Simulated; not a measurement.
**TaSe2 (1T sheet): how robust is the cRPA U?**

Wanted: the sensitivity and cost of U and J for TaSe2 (1T sheet).

Main program and level: unnamed code; constrained RPA on PBE, plane waves, PAW.

Report form: the programs' logs are mostly left out.

### Step 1. Set-up

The cell holds 3 atoms: 1 Ta and 2 Se. Cell: a = 3.530 Å, b = 3.530 Å, c = 29.947 Å, α = 90.0°, β = 90.0°, γ = 120.0°. Vacuum lies along c.

The structure was relaxed with PBE. The structure was generated from a model, not taken from a measurement. The runs that relaxed it are not among those shown. The program's search for lower electronic states was switched off, so nothing shows that the state found is the lowest. Spin-orbit coupling is left out unless a step names it. The default PAW set here is soft_2. Its files were made with PBE. The Coulomb interaction is cut off across the vacuum.

### Step 2. Base: Ta t2g, bands v1 to c2, 6×6×1 mesh, medium accuracy

Constrained RPA screens the interaction with every transition except those inside the target bands, which a later many-body model would treat itself.

The input, input.yaml:

```yaml
crystal:
  lattice:
    - [0.0, 2.49599539, 2.49599539]
    - [2.49599539, -2.49599539, 0.0]
    - [17.28985399, 17.28985399, -17.28985399]
  atoms:
    - { symbol: Ta, position: [0.0, 0.0, 0.3184544851] }
    - { symbol: Se, position: [0.3333333333, 0.6666666667, 0.3729019953] }
    - { symbol: Se, position: [0.6666666667, 0.3333333333, 0.2640069748] }
  periodic: [true, true, false]
kpoints:
  mp_grid: { grid: [12, 12, 1] }
hamiltonian:
  xc: pbe
scf:
  occupations: { method: gaussian, width: 0.08 }
  n_extra_bands: 19
  max_iter: 150
  lower_state_search: "off"
output:
  crpa:
    kmesh: [6, 6, 1]
    target_bands: [v1, c2]
    projections: [{ species: Ta, l: d, shell: 5, orbitals: [dxz, dyz, dxy] }]
  local_orbitals:
    kmesh: [12, 12, 1]
    orbitals: [{ species: Ta, l: d, shell: 5, orbitals: [dxz, dyz, dxy] }]
    window: { bands: [v1, c2] }
    seedname: lo
```

Run with:

```
$ dft run input.yaml --threads 4 --pin off --max-ram 14745MiB --backend cpu --events-out ev --progress --plain --runs-dir out
```

It took 2.7 min on 4 threads of Arm Neoverse V1, shared host; peak memory 1.9 GiB.

Numbers from this step:

```yaml
u: 1.600 eV
u_prime_inter_orbital: 1.146 eV
j: 0.2068 eV
bare_v: 8.779 eV
bare_j: 0.3003 eV
stated_bound_on_u: 0.001907 eV
u_over_bare_v: 0.1823
electrons_in_the_window: 1.0000
head_of_the_constrained_inverse_dielectric_matrix: 0.2974
least_eigenvalue_of_the_projection_s_overlap: 0.5042
target_functions: 3
bands_in_the_sums: 50
r_m_s_miss_of_the_model_bands: 0.01750 eV
width_of_the_target_bands: 3.476 eV
weight_of_the_projected_orbitals_in_the_window: 0.7453
```

On the Ta t2g shell, screening brings the on-site interaction from 8.8 eV down to U = 1.60 eV.

### Step 3. Changed: 9×9×1 mesh

Edit input.yaml of step 2 so:

```diff
@@ -21,9 +21,4 @@
   crpa:
-    kmesh: [6, 6, 1]
+    kmesh: [9, 9, 1]
     target_bands: [v1, c2]
     projections: [{ species: Ta, l: d, shell: 5, orbitals: [dxz, dyz, dxy] }]
-  local_orbitals:
-    kmesh: [12, 12, 1]
-    orbitals: [{ species: Ta, l: d, shell: 5, orbitals: [dxz, dyz, dxy] }]
-    window: { bands: [v1, c2] }
-    seedname: lo
```

Elapsed: 7.5 min, on 4 threads; peak memory 2.2 GiB.

This step gave:

```
U                                                 : 1.654 eV
U prime (inter-orbital)                           : 1.205 eV
J                                                 : 0.2033 eV
bare V                                            : 8.663 eV
bare J                                            : 0.2960 eV
stated bound on U                                 : 0.001848 eV
U over bare V                                     : 0.1909
electrons in the window                           : 1.0000
head of the constrained inverse dielectric matrix : 0.2934
least eigenvalue of the projection's overlap      : 0.4996
target functions                                  : 3
bands in the sums                                 : 50
width of the target bands                         : 3.476 eV
weight of the projected orbitals in the window    : 0.7453
```

On the Ta t2g shell, screening brings the on-site interaction from 8.7 eV down to U = 1.65 eV.

### Step 4. Changed: accuracy low

Edit input.yaml of step 3 so:

```diff
@@ -21,4 +21,5 @@
   crpa:
-    kmesh: [9, 9, 1]
+    kmesh: [6, 6, 1]
     target_bands: [v1, c2]
     projections: [{ species: Ta, l: d, shell: 5, orbitals: [dxz, dyz, dxy] }]
+    accuracy: low
```

Wall time 99 s (4 threads); peak memory 1.8 GiB.

Numbers from this step:

| Quantity | Value |
| --- | --- |
| U | 1.584 eV |
| U prime (inter-orbital) | 1.135 eV |
| J | 0.2046 eV |
| bare V | 8.779 eV |
| bare J | 0.3003 eV |
| stated bound on U | 0.04588 eV |
| U over bare V | 0.1805 |
| electrons in the window | 1.0000 |
| head of the constrained inverse dielectric matrix | 0.2974 |
| least eigenvalue of the projection's overlap | 0.5042 |
| target functions | 3 |
| bands in the sums | 50 |
| width of the target bands | 3.476 eV |
| weight of the projected orbitals in the window | 0.7453 |

On the Ta t2g shell, screening brings the on-site interaction from 8.8 eV down to U = 1.58 eV.

### Step 5. Changed: sums over states

Edit input.yaml of step 4 so:

```diff
@@ -24,2 +24,4 @@
     projections: [{ species: Ta, l: d, shell: 5, orbitals: [dxz, dyz, dxy] }]
-    accuracy: low
+    accuracy: sum_over_states
+    n_empty_bands: 46
+    ecut_chi: 136
```

The job ended after 23 s (4 threads; peak memory 0.89 GiB).

This variant gives U = 1.66 eV against 1.60 eV. It is a finite sum over empty states with no bound on its error and stays out of the table below.

### Step 6. Changed: a wide Fermi-Dirac smearing

Edit input.yaml of step 5 so:

```diff
@@ -15,3 +15,3 @@
 scf:
-  occupations: { method: gaussian, width: 0.08 }
+  occupations: { method: fermi_dirac, width: 1.0 }
   n_extra_bands: 19
@@ -24,4 +24 @@
     projections: [{ species: Ta, l: d, shell: 5, orbitals: [dxz, dyz, dxy] }]
-    accuracy: sum_over_states
-    n_empty_bands: 46
-    ecut_chi: 136
```

It took 5.3 s on 4 threads; peak memory 0.74 GiB.

Residual by cycle:

cycle, log10 residual and a bar from the least value:
```
        1       -0.4 ##############################
        2       -1.7 #########################
        3       -2.7 #####################
        4       -3.9 ################
        5       -5.3 ###########
        6       -6.6 #####
        7       -8.0
```

The run ended with an error.

After 7 cycles the residual stands at 9.3e-9.

The program's message: “Error: refused after 7 iterations: slab_electrons_in_vacuum = 1.81e-4 (threshold 1.00e-6); electrons that its smearing lays highest leave the slab for the vacuum on both its sides, from a quarter of t …”

The fault put into this input: a wide Fermi-Dirac smearing.

### Step 7. Changed: PBEsol

This step: constrained RPA on PBEsol, plane waves, PAW.

Edit input.yaml of step 6 so:

```diff
@@ -13,5 +13,5 @@
 hamiltonian:
-  xc: pbe
+  xc: pbesol
 scf:
-  occupations: { method: fermi_dirac, width: 1.0 }
+  occupations: { method: gaussian, width: 0.08 }
   n_extra_bands: 19
```

Elapsed: 2.6 min, on 4 threads; peak memory 1.9 GiB.

Numbers from this step:

```yaml
u: 1.551 eV
u_prime_inter_orbital: 1.101 eV
j: 0.2051 eV
bare_v: 8.740 eV
bare_j: 0.2985 eV
stated_bound_on_u: 0.001835 eV
u_over_bare_v: 0.1775
electrons_in_the_window: 1.0000
head_of_the_constrained_inverse_dielectric_matrix: 0.2841
least_eigenvalue_of_the_projection_s_overlap: 0.5001
target_functions: 3
bands_in_the_sums: 50
width_of_the_target_bands: 3.474 eV
weight_of_the_projected_orbitals_in_the_window: 0.7426
```

On the Ta t2g shell, screening brings the on-site interaction from 8.7 eV down to U = 1.55 eV.

### Step 8. Side by side

Times are wall times on 4 threads of Arm Neoverse V1, shared host, good to a factor of about two.

| run | bare V (eV) | U (eV) | J (eV) | bound on U (eV) | width (eV) | time |
| --- | --- | --- | --- | --- | --- | --- |
| target window | 8.78 | 1.600 | 0.207 | 0.0019 | 3.48 | 2.7 min |
| 9×9×1 mesh | 8.66 | 1.654 | 0.203 | 0.0018 | 3.48 | 7.5 min |
| accuracy low | 8.78 | 1.584 | 0.205 | 0.0459 | 3.48 | 99 s |
| PBEsol | 8.74 | 1.551 | 0.205 | 0.0018 | 3.47 | 2.6 min |

### Step 9. Results

| Property | Result |
| --- | --- |
| target window | U 1.60 eV, J 0.21 eV |
| 9×9×1 mesh | U 1.65 eV, J 0.20 eV |
| accuracy low | U 1.58 eV, J 0.20 eV |
| PBEsol | U 1.55 eV, J 0.21 eV |

**Reading.** 9×9×1 mesh moves U by +0.05 eV at 2.8 times the time. Accuracy low moves U by −0.02 eV (within the solver's bounds, for the mean over orbitals). PBEsol moves U by −0.05 eV. The printed bound covers the solver alone, not the mesh. The parent state is non-magnetic and the interaction static (zero frequency); U depends on the window and the orbitals, so it belongs to this model alone. Spin-orbit coupling, which is strong for atoms this heavy, is left out.

[Paths, hosts, dates, memory and timing lines, banners, echoed tables and standing remarks are left out of the program output.]

[Logs are printed without paths, hosts, clocks, repeated set-up lines and the standing remarks that a program may print on its own settings, such as how far it seeks lower states.]

[Runs of the session that timed out or met a known fault of the program may be left out.]

[Hosts, paths, dates, database ids (printed as entryN), source tags and the programs' standing remarks are cut or masked in the printed files.]
